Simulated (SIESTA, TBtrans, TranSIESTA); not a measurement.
# Au(111) with the stacking steps -: electron transport, part 2 of 3

A study of how the conductance of Au(111) with the stacking steps - changes with the level of theory. The current runs along the third cell vector; the first and last atoms are layers of the leads.

SIESTA 5.4.2, TranSIESTA 5.4.2 and TBtrans 5.4.2; PBE, numerical atomic orbitals (DZP), PseudoDojo norm-conserving files converted to PSML; other levels are named step by step (the session's first sound run).

So far. Step 2 (One principal layer of the lead): SIESTA lists orbital radii in bohr. The longest on the lead's atoms, 6.13 bohr, is 3.24 Å, so two such orbitals overlap up to 6.49 Å; the nearest atoms of layers two apart are 9.78 Å apart. The projectors of the pseudopotentials let the Hamiltonian reach a little farther than the overlap. Step 3 (Self-consistent junction, 0 V, case PBE, DZP): The open region is not held to a fixed charge; it ends 0.0023 electron over neutrality, which is small.

**4. T(E) at 0 V, case PBE, DZP**

This step: PBE, numerical atomic orbitals (DZP), PseudoDojo norm-conserving files converted to PSML; open system by non-equilibrium Green functions (TBtrans 5.4.2).

T(E) comes from the Green function of the saved Hamiltonian with both leads attached, energy by energy.

TBT.fdf

```
TS.Voltage 0 eV
%block TBT.k
  18 0 0 0.0
  0 18 0 0.0
  0 0 1 0.0
%endblock TBT.k
%block TBT.Contour.line
  from -1.02 eV to 1.02 eV
  delta 0.04 eV
  method mid-rule
%endblock TBT.Contour.line
TBT.T.Bulk true
TBT.DOS.Gf true
TBT.T.Eig 0
TBT.Elecs.Eta 0.0001 eV
%include DEV.fdf
```

On the command line:

```bash
> OMP_NUM_THREADS=1 mpirun -n 4 tbtrans TBT.fdf > dzp.tbt0.out
```

Log:

```text
[set-up: chosen lines alone; mixer, timer, moment and ruler lines and repeats of a warning are left out throughout]
                           *  WELCOME TO TBtrans  *
reinit: Reading from file TBT.fdf
reinit: System Label: DEV
tbt: Number of transport k-points = 164
tbt: Electronic temperature (reference)             =  300.0000 K
tbt: No applied bias
tbt:           >> Electrodes <<
tbt: >> Left
tbt:   Chemical shift                               =    0.000000 eV
tbt:   Electronic temperature                       =  300.000000 K
tbt:   Electrode self-energy imaginary Eta          =  0.1000E-03 eV
tbt: >> Right
tbt:   Chemical shift                               =    0.000000 eV
tbt:   Electronic temperature                       =  300.000000 K
tbt:   Electrode self-energy imaginary Eta          =  0.1000E-03 eV
ts:              >> TBtrans contour <<
 Left principal cell is perfect!
 Right principal cell is perfect!
Region (8): [A]-device
  [ 4 -- 11 ]
  [ 1 -- 3 ]
  [ 4 -- 5 ]
  [ 12 -- 14 ]
  [ 10 -- 11 ]
Region (5): [TRI] device region
tbt: [memory] sum of electrode and sparse: 3.548 MB
tbt: Estimated file size of DEV.TBT.nc: 8.591 MB
[...]
Currents (ensure entire Fermi function window):
Left -> Right, V [V] / I [A]:  0.00000     V /  0.00000     A
Left -> Right, V [V] / P [W]:  0.00000     V /  0.00000     W
```

Run time: 41 s. Hardware: 4 MPI ranks of Intel Xeon Platinum 8488C (Sapphire Rapids), shared host; peak memory 0.2 GiB.

This step gave:

```
transmission at the Fermi level : 0.7640
open channels of the lead       : 0.8053
conductance                     : 0.7639 G₀
conductance per area            : 7.86e14 S/m²
thermopower                     : -0.7556 μV/K
```

One spin. Table of transmission by energy, zero at the Fermi level:

```tsv
energy (eV)	transmission
-1.000	0.628
-0.960	0.635
-0.880	0.646
-0.840	0.650
-0.800	0.653
-0.720	0.655
-0.680	0.655
-0.640	0.656
-0.560	0.656
-0.520	0.659
-0.440	0.664
-0.400	0.667
-0.360	0.670
-0.280	0.742
-0.240	0.753
-0.200	0.760
-0.120	0.753
-0.080	0.757
-0.040	0.761
0.000	0.764
0.040	0.767
0.080	0.770
0.120	0.774
0.200	0.781
0.240	0.785
0.280	0.788
0.360	0.794
0.400	0.797
0.440	0.798
0.520	0.784
0.560	0.802
0.640	0.842
0.680	0.847
0.720	0.859
0.800	0.870
0.840	0.873
0.880	0.876
0.960	0.878
1.000	0.879
```

At the mean Fermi level; k in fractions of b1, b2. Transmission by k, the first 40 of 164 rows:

```tsv
k1	k2	weight	t
-0.4444	6.24e-17	0.006173	0.9968
-0.3889	-1.18e-17	0.006173	0.9999
-0.3333	4.86e-17	0.006173	0.9999
-0.2778	3.11e-17	0.006173	0.9999
-0.2222	3.12e-17	0.006173	0.9999
-0.1667	2.43e-17	0.006173	0.9999
-0.1111	1.56e-17	0.006173	0.9998
-0.05556	7.80e-18	0.006173	1.17e-8
0	0	0.003086	2.30e-10
0.5	-2.33e-17	0.003086	0.003547
-0.4444	0.05556	0.006173	0.1973
-0.3889	0.05556	0.006173	0.9997
-0.3333	0.05556	0.006173	0.9999
-0.2778	0.05556	0.006173	0.9999
-0.2222	0.05556	0.006173	0.9999
-0.1667	0.05556	0.006173	0.9999
-0.1111	0.05556	0.006173	0.9999
-0.05556	0.05556	0.006173	0.9996
0	0.05556	0.006173	1.17e-8
0.05556	0.05556	0.006173	1.17e-8
0.1111	0.05556	0.006173	0.9996
0.1667	0.05556	0.006173	0.9999
0.2222	0.05556	0.006173	0.9999
0.2778	0.05556	0.006173	0.9999
0.3333	0.05556	0.006173	0.9999
0.3889	0.05556	0.006173	0.9999
0.4444	0.05556	0.006173	0.9997
0.5	0.05556	0.006173	0.1971
-0.4444	0.1111	0.006173	4.05e-14
-0.3889	0.1111	0.006173	0.9343
-0.3333	0.1111	0.006173	0.9998
-0.2778	0.1111	0.006173	0.9999
-0.2222	0.1111	0.006173	0.9999
-0.1667	0.1111	0.006173	0.9999
-0.1111	0.1111	0.006173	0.9999
-0.05556	0.1111	0.006173	0.9999
0	0.1111	0.006173	0.9998
0.05556	0.1111	0.006173	0.9996
0.1111	0.1111	0.006173	0.9998
0.1667	0.1111	0.006173	0.9999
```

Mulliken DOS an atom, one spin over height of the atomic layer and energy from the Fermi level.

Values in states/eV, 22 rows by 8 columns, each cell a mean:
```
0.14 0.13 0.13 0.13 0.13 0.13 0.13 0.14
0.15 0.14 0.14 0.14 0.14 0.14 0.14 0.15
0.17 0.16 0.16 0.16 0.16 0.15 0.15 0.16
0.19 0.18 0.18 0.18 0.18 0.19 0.19 0.20
0.18 0.17 0.16 0.15 0.16 0.17 0.17 0.18
0.13 0.12 0.11 0.11 0.12 0.13 0.13 0.14
0.13 0.12 0.11 0.11 0.11 0.12 0.12 0.13
0.12 0.12 0.12 0.12 0.12 0.11 0.11 0.12
0.12 0.12 0.12 0.12 0.12 0.11 0.11 0.13
0.13 0.13 0.13 0.13 0.13 0.12 0.12 0.13
0.13 0.14 0.14 0.14 0.13 0.13 0.12 0.13
0.14 0.15 0.16 0.16 0.15 0.14 0.13 0.14
0.17 0.18 0.18 0.18 0.18 0.16 0.15 0.15
0.22 0.21 0.21 0.21 0.21 0.21 0.20 0.19
0.56 0.52 0.50 0.56 0.68 0.88 1.00 1.03
0.12 0.10 0.10 0.10 0.10 0.11 0.12 0.12
0.10 0.10 0.10 0.10 0.10 0.10 0.10 0.11
0.10 0.10 0.10 0.10 0.10 0.10 0.09 0.10
0.11 0.11 0.11 0.11 0.11 0.10 0.10 0.11
0.13 0.12 0.12 0.12 0.12 0.12 0.13 0.13
0.14 0.14 0.14 0.14 0.14 0.14 0.13 0.14
0.17 0.18 0.18 0.19 0.18 0.17 0.16 0.17
```
Columns: height of the atomic layer (Å) from 8.43 to 25.3; rows upwards: energy from the Fermi level (eV) from -1 to 1.

One spin. The open channels of the lead by energy, zero at the Fermi level:

```tsv
energy (eV)	open channels of the lead
-1.000	0.669
-0.960	0.669
-0.880	0.670
-0.840	0.670
-0.800	0.670
-0.720	0.670
-0.680	0.670
-0.640	0.670
-0.560	0.676
-0.520	0.676
-0.440	0.713
-0.400	0.713
-0.360	0.750
-0.280	0.824
-0.240	0.824
-0.200	0.824
-0.120	0.805
-0.080	0.805
-0.040	0.805
0.000	0.805
0.040	0.805
0.080	0.805
0.120	0.805
0.200	0.805
0.240	0.805
0.280	0.805
0.360	0.805
0.400	0.805
0.440	0.805
0.520	0.805
0.560	0.824
0.640	0.861
0.680	0.896
0.720	0.879
0.800	0.879
0.840	0.879
0.880	0.879
0.960	0.879
1.000	0.879
```

One spin; device region. Density of states, device against energy, zero at the Fermi level; read off at these points:

energy (eV), density of states, device (states/eV) and a bar:
```
   -1.000        1.5 ##
   -0.920        1.2 #
   -0.800        1.0 #
   -0.720        0.9 
   -0.600        0.8 
   -0.520        0.8 
   -0.440        0.9 
   -0.320       11.4 ##############################
   -0.240        1.7 ###
   -0.160        1.5 ##
   -0.040        1.1 #
    0.000        1.1 #
    0.040        1.1 #
    0.160        1.0 #
    0.240        1.0 #
    0.320        0.9 
    0.440        0.9 
    0.520        1.0 #
    0.600        1.5 ##
    0.720        1.5 ##
    0.800        1.2 #
    0.920        1.1 #
    1.000        1.1 #
```

The conductance is 0.764 G0. By hand: With G0 = 2e²/h = 77.48 µS, G = 0.764 × 77.48 µS = 59.2 µS, a resistance of 16.9 kΩ a cell. Mott's formula S = −(π²k²T/3e) d ln T/dE has the factor 7.33 µV/K × eV at 300 K; T(−0.05 eV) = 0.7598 and T(+0.05 eV) = 0.7679 give a slope of 0.106 per eV and S ≈ -0.779 µV/K, against -0.756 from the full integral. Per area that is a resistance of 0.00127 Ω µm², or 0.0655 fΩ m² once the contact resistance of the lead's 0.8054 channels (thermal mean) is taken off.

**5. Self-consistent junction, 0 V, case periodic cell**

This step: PBE, numerical atomic orbitals (DZP), PseudoDojo norm-conserving files converted to PSML; periodic run of the junction (SIESTA 5.4.2).

Changed here: periodic cell. A periodic run needs no contour and no self-energies in its cycle; at zero bias it agrees with the open one where the leads screen well.

DEV.fdf

```
SystemLabel DEV
NumberOfAtoms 14
NumberOfSpecies 1
%block ChemicalSpeciesLabel
  1 79 Au
%endblock ChemicalSpeciesLabel
LatticeConstant 1.0 Ang
%block LatticeVectors
  2.948635 0.000000 0.000000
  1.474318 2.553593 0.000000
  0.000000 0.000000 33.705709
%endblock LatticeVectors
AtomicCoordinatesFormat Ang
%block AtomicCoordinatesAndAtomicSpecies
  0.000000 0.000000 1.203775 1
  1.474318 0.851198 3.611326 1
  2.948635 1.702395 6.018877 1
  0.000000 0.000000 8.426427 1
  1.474318 0.851198 10.833978 1
  2.948635 1.702395 13.241528 1
  1.474318 0.851198 15.649079 1
  2.948635 1.702395 18.056630 1
  0.000000 0.000000 20.464180 1
  1.474318 0.851198 22.871731 1
  2.948635 1.702395 25.279282 1
  0.000000 0.000000 27.686832 1
  1.474318 0.851198 30.094383 1
  2.948635 1.702395 32.501933 1
%endblock AtomicCoordinatesAndAtomicSpecies
XC.Functional GGA
XC.Authors PBE
PAO.BasisSize DZP
PAO.EnergyShift 0.01 Ry
PAO.SplitNorm 0.15
Mesh.Cutoff 300 Ry
ElectronicTemperature 300 K
Spin non-polarized
MaxSCFIterations 200
SCF.MustConverge true
SCF.DM.Tolerance 0.0001
SCF.H.Tolerance 0.001 eV
SCF.Mixer.Method Pulay
SCF.Mixer.Weight 0.05
SCF.Mixer.History 10
WriteMullikenPop 1
%block kgrid.MonkhorstPack
  10 0 0 0.0
  0 10 0 0.0
  0 0 2 0.0
%endblock kgrid.MonkhorstPack
%block TS.Elecs
  Left
  Right
%endblock TS.Elecs
%block TS.Elec.Left
  HS ELEC.TSHS
  DM-init bulk
  chemical-potential Left
  semi-inf-direction -A3
  electrode-position 1
  bulk true
  Eta 0.0001 eV
  Out-of-core true
  tbt.Out-of-core false
%endblock TS.Elec.Left
%block TS.Elec.Right
  HS ELEC.TSHS
  DM-init bulk
  chemical-potential Right
  semi-inf-direction +A3
  electrode-position end -1
  bulk true
  Eta 0.0001 eV
  Out-of-core true
  tbt.Out-of-core false
%endblock TS.Elec.Right
%block TS.ChemPots
  Left
  Right
%endblock TS.ChemPots
%block TS.ChemPot.Left
  mu V/2
  contour.eq
    begin
      C-Left
      T-Left
    end
%endblock TS.ChemPot.Left
%block TS.Contour.C-Left
  part circle
  from -130.0 eV + V/2 to -10 kT + V/2
  points 40
  method g-legendre
%endblock TS.Contour.C-Left
%block TS.Contour.T-Left
  part tail
  from prev to inf
  points 10
  method g-fermi
%endblock TS.Contour.T-Left
%block TS.ChemPot.Right
  mu -V/2
  contour.eq
    begin
      C-Right
      T-Right
    end
%endblock TS.ChemPot.Right
%block TS.Contour.C-Right
  part circle
  from -130.0 eV - V/2 to -10 kT - V/2
  points 40
  method g-legendre
%endblock TS.Contour.C-Right
%block TS.Contour.T-Right
  part tail
  from prev to inf
  points 10
  method g-fermi
%endblock TS.Contour.T-Right
TS.Elecs.Neglect.Principal true
TS.Contours.Eq.Pole 2.5 eV
%block TS.Contours.nEq
  neq
%endblock TS.Contours.nEq
%block TS.Contour.nEq.neq
  part line
  from -|V|/2 - 5 kT to |V|/2 + 5 kT
  delta 0.02 eV
  method mid-rule
%endblock TS.Contour.nEq.neq
Diag.ParallelOverK true
SaveElectrostaticPotential true
DM.UseSaveDM true
SolutionMethod diagon
TS.HS.Save true
```

On the command line:

```bash
> OMP_NUM_THREADS=1 mpirun -n 4 siesta DEV.fdf > periodic.scf0.out
```

Log:

```text
[...]
initatomlists: Number of atoms, orbitals, and projectors:     14   266   350
siesta: k-grid: Number of k-points = 116
Attempting to read DM from file... Failed...
InitMesh: MESH = 30 x 30 x 360 = 324000
[...]
iscf     Eharris(eV)        E_KS(eV)     FreeEng(eV)     dDmax    Ef(eV) dHmax(eV)
[...]
scf:   20   -56440.625699   -56440.625696   -56440.635582  0.000049 -1.573147  0.001364
   scf:   21   -56440.625704   -56440.625700   -56440.635582  0.000031 -1.573156  0.001477
   scf:   22   -56440.625706   -56440.625703   -56440.635582  0.000026 -1.573176  0.001333
   scf:   23   -56440.625710   -56440.625706   -56440.635582  0.000035 -1.573229  0.000821
[...]
SCF Convergence by DM+H criterion
max |DM_out - DM_in|         :     0.0000346042
max |H_out - H_in|      (eV) :     0.0008213250
SCF cycle converged after 23 iterations
siesta:         Total =  -56440.625706
siesta:         Fermi =      -1.573229
Job completed
```

Run time: 67 s. Hardware: 4 MPI ranks; peak memory 0.84 GiB.

Counted from each run's Fermi level, the end layer's on-site energies lie 0.023 eV from those of the bulk electrode, a small step on average.

**6. Transmission at zero bias, case periodic cell**

This step: PBE, numerical atomic orbitals (DZP), PseudoDojo norm-conserving files converted to PSML; Hamiltonian of the periodic cell between leads' self-energies (TBtrans 5.4.2).

TBT.fdf: that of step 4 with these lines changed.

```diff
@@ -1,2 +1,3 @@
 TS.Voltage 0 eV
+TBT.HS DEV.TSHS
 %block TBT.k
```

On the command line:

```bash
> OMP_NUM_THREADS=1 mpirun -n 4 tbtrans TBT.fdf > periodic.tbt0.out
```

Log:

```text
[set-up: chosen lines alone; mixer, timer, moment and ruler lines and repeats of a warning are left out throughout]
                           *  WELCOME TO TBtrans  *
reinit: Reading from file TBT.fdf
reinit: System Label: DEV
tbt: Number of transport k-points = 164
tbt: Electronic temperature (reference)             =  300.0000 K
tbt: No applied bias
tbt:           >> Electrodes <<
tbt: >> Left
tbt:   Chemical shift                               =    0.000000 eV
tbt:   Electronic temperature                       =  300.000000 K
[...]
tbt:   Electronic temperature                       =  300.000000 K
tbt:   Electrode self-energy imaginary Eta          =  0.1000E-03 eV
ts:              >> TBtrans contour <<
 Left principal cell is perfect!
 Right principal cell is perfect!
Region (8): [A]-device
  [ 4 -- 11 ]
  [ 1 -- 3 ]
  [ 4 -- 5 ]
  [ 12 -- 14 ]
  [ 10 -- 11 ]
Region (5): [TRI] device region
tbt: [memory] sum of electrode and sparse: 3.548 MB
tbt: Estimated file size of DEV.TBT.nc: 8.591 MB
[...]
Currents (ensure entire Fermi function window):
Left -> Right, V [V] / I [A]:  0.00000     V /  0.00000     A
Left -> Right, V [V] / P [W]:  0.00000     V /  0.00000     W
```

Run time: 48 s. Hardware: 4 MPI ranks; peak memory 0.2 GiB.

One spin. Table of transmission by energy, zero at the Fermi level:

```tsv
energy (eV)	transmission
-1.000	0.630
-0.960	0.636
-0.880	0.647
-0.840	0.651
-0.800	0.653
-0.720	0.655
-0.680	0.655
-0.640	0.656
-0.560	0.657
-0.520	0.659
-0.440	0.665
-0.400	0.667
-0.360	0.672
-0.280	0.743
-0.240	0.753
-0.200	0.760
-0.120	0.753
-0.080	0.758
-0.040	0.761
0.000	0.764
0.040	0.768
0.080	0.771
0.120	0.774
0.200	0.782
0.240	0.785
0.280	0.789
0.360	0.795
0.400	0.797
0.440	0.798
0.520	0.784
0.560	0.803
0.640	0.842
0.680	0.874
0.720	0.861
0.800	0.871
0.840	0.874
0.880	0.876
0.960	0.878
1.000	0.879
```

The conductance is 0.764 G0, within 0.5 % of that of the case PBE, DZP. Per area that is a resistance of 0.00127 Ω µm², or 0.0647 fΩ m² once the contact resistance of the lead's 0.8054 channels (thermal mean) is taken off.

**7. Self-consistent junction, 0 V, case basis TZP**

This step: PBE, numerical atomic orbitals (TZP), PseudoDojo norm-conserving files converted to PSML; open system by non-equilibrium Green functions (TranSIESTA 5.4.2).

Changed here: basis TZP. A smaller basis is cheaper as a rule and a larger one more complete; the conductance shows what that is worth. The electrode was run again at this level first.

DEV.fdf: that of step 5 with these lines changed.

```diff
@@ -31,3 +31,3 @@
 XC.Authors PBE
-PAO.BasisSize DZP
+PAO.BasisSize TZP
 PAO.EnergyShift 0.01 Ry
@@ -39,4 +39,6 @@
 SCF.MustConverge true
-SCF.DM.Tolerance 0.0001
-SCF.H.Tolerance 0.001 eV
+SCF.DM.Tolerance 0.002
+SCF.H.Tolerance 0.03 eV
+TS.SCF.DM.Tolerance 0.0001
+TS.SCF.H.Tolerance 2.205e-04 Ry
 SCF.Mixer.Method Pulay
@@ -134,3 +136,5 @@
 DM.UseSaveDM true
-SolutionMethod diagon
-TS.HS.Save true
+SolutionMethod transiesta
+TS.Voltage 0 eV
+TS.SCF.dQ.Converge false
+TS.Contours.nEq.Eta 0.005 eV
```

On the command line:

```bash
> OMP_NUM_THREADS=1 mpirun -n 4 siesta DEV.fdf > tzp.scf0.out
```

Log:

```text
[...]
initatomlists: Number of atoms, orbitals, and projectors:     14   350   350
siesta: k-grid: Number of k-points = 116
ts: Voltage                                         =    0.0000 Volts
Attempting to read DM, EDM from TSDE file... Failed...
Attempting to read DM from file... Failed...
InitMesh: MESH = 30 x 30 x 360 = 324000
[...]
iscf     Eharris(eV)        E_KS(eV)     FreeEng(eV)     dDmax    Ef(eV) dHmax(eV)
[...]
ts-scf:   10   -63772.045157   -63771.992978   -63771.992978  0.001816 -2.845964  0.096461
[...]
ts-scf:   12   -63772.054218   -63771.961583   -63771.961583  0.003110 -2.845964  0.005929
ts-q:   151.530    56.532     0.471    56.532     0.470  0.279E-02
ts-scf:   13   -63771.960408   -63771.961077   -63771.961077  0.000029 -2.845964  0.001927
[...]
SCF Convergence by DM+H criterion
max |DM_out - DM_in|         :     0.0000293911
max |H_out - H_in|      (eV) :     0.0019270892
     Q(TS) - Q(dev)          :     0.0027855526
SCF cycle converged after 13 iterations
Total charge                  [Q]  :    266.00279
Excess charge                [dQ]  :  2.78555E-03
siesta:         Total =  -56441.607233
siesta:         Fermi =      -2.845964
Job completed
```

Elapsed: 4.3 min, on 4 MPI ranks; peak memory 0.94 GiB.

The open region is not held to a fixed charge; it ends 0.0028 electron over neutrality, which is small.

**8. Transmission at zero bias, case basis TZP**

This step: PBE, numerical atomic orbitals (TZP), PseudoDojo norm-conserving files converted to PSML; open system by non-equilibrium Green functions (TBtrans 5.4.2).

TBT.fdf: that of step 6 with these lines changed.

```diff
@@ -1,3 +1,2 @@
 TS.Voltage 0 eV
-TBT.HS DEV.TSHS
 %block TBT.k
```

On the command line:

```bash
> OMP_NUM_THREADS=1 mpirun -n 4 tbtrans TBT.fdf > tzp.tbt0.out
```

Log:

```text
[set-up: chosen lines alone; mixer, timer, moment and ruler lines and repeats of a warning are left out throughout]
                           *  WELCOME TO TBtrans  *
reinit: Reading from file TBT.fdf
reinit: System Label: DEV
tbt: Number of transport k-points = 164
tbt: Electronic temperature (reference)             =  300.0000 K
tbt: No applied bias
tbt:           >> Electrodes <<
tbt: >> Left
tbt:   Chemical shift                               =    0.000000 eV
tbt:   Electronic temperature                       =  300.000000 K
[...]
tbt:   Electronic temperature                       =  300.000000 K
tbt:   Electrode self-energy imaginary Eta          =  0.1000E-03 eV
ts:              >> TBtrans contour <<
 Left principal cell is perfect!
 Right principal cell is perfect!
Region (8): [A]-device
  [ 4 -- 11 ]
  [ 1 -- 3 ]
  [ 4 -- 5 ]
  [ 12 -- 14 ]
  [ 10 -- 11 ]
Region (5): [TRI] device region
tbt: [memory] sum of electrode and sparse: 5.899 MB
tbt: Estimated file size of DEV.TBT.nc: 11.272 MB
[...]
Currents (ensure entire Fermi function window):
Left -> Right, V [V] / I [A]:  0.00000     V /  0.00000     A
Left -> Right, V [V] / P [W]:  0.00000     V /  0.00000     W
```

Elapsed: 80 s, on 4 MPI ranks; peak memory 0.21 GiB.

One spin. Transmission against energy, zero at the Fermi level:

energy (eV), transmission and a bar from the least value:
```
   -1.000      0.628 
   -0.920      0.641 ##
   -0.880      0.646 ##
   -0.800      0.653 ###
   -0.720      0.655 ###
   -0.640      0.656 ###
   -0.600      0.655 ###
   -0.520      0.659 ####
   -0.440      0.664 ####
   -0.360      0.670 #####
   -0.320      0.687 #######
   -0.240      0.753 ###############
   -0.160      0.767 #################
   -0.120      0.754 ###############
   -0.040      0.762 ################
    0.000      0.765 ################
    0.040      0.768 #################
    0.120      0.775 ##################
    0.160      0.779 ##################
    0.240      0.786 ###################
    0.320      0.793 ####################
    0.360      0.796 ####################
    0.440      0.800 #####################
    0.520      0.785 ###################
    0.600      0.840 #########################
    0.640      0.845 ##########################
    0.720      0.864 ############################
    0.800      0.874 #############################
    0.880      0.877 ##############################
    0.920      0.878 ##############################
    1.000      0.879 ##############################
```

The conductance is 0.765 G0, within 0.5 % of that of the case PBE, DZP. By hand: Mott's formula S = −(π²k²T/3e) d ln T/dE has the factor 7.33 µV/K × eV at 300 K; T(−0.05 eV) = 0.7610 and T(+0.05 eV) = 0.7693 give a slope of 0.109 per eV and S ≈ -0.796 µV/K, against -0.769 from the full integral. Per area that is a resistance of 0.00127 Ω µm², or 0.0633 fΩ m² once the contact resistance of the lead's 0.8054 channels (thermal mean) is taken off.

(Part 2 of 3 ends here.)

[Logs are printed without paths, hosts, clocks, repeated set-up lines and the standing remarks that a program may print on its own settings, such as how far it seeks lower states.]

[Hosts, paths, dates, database ids (printed as entryN), source tags and the programs' standing remarks are cut or masked in the printed files.]

[The hand estimate by Mott's formula is printed only where it lies within 25 % of the full integral.]
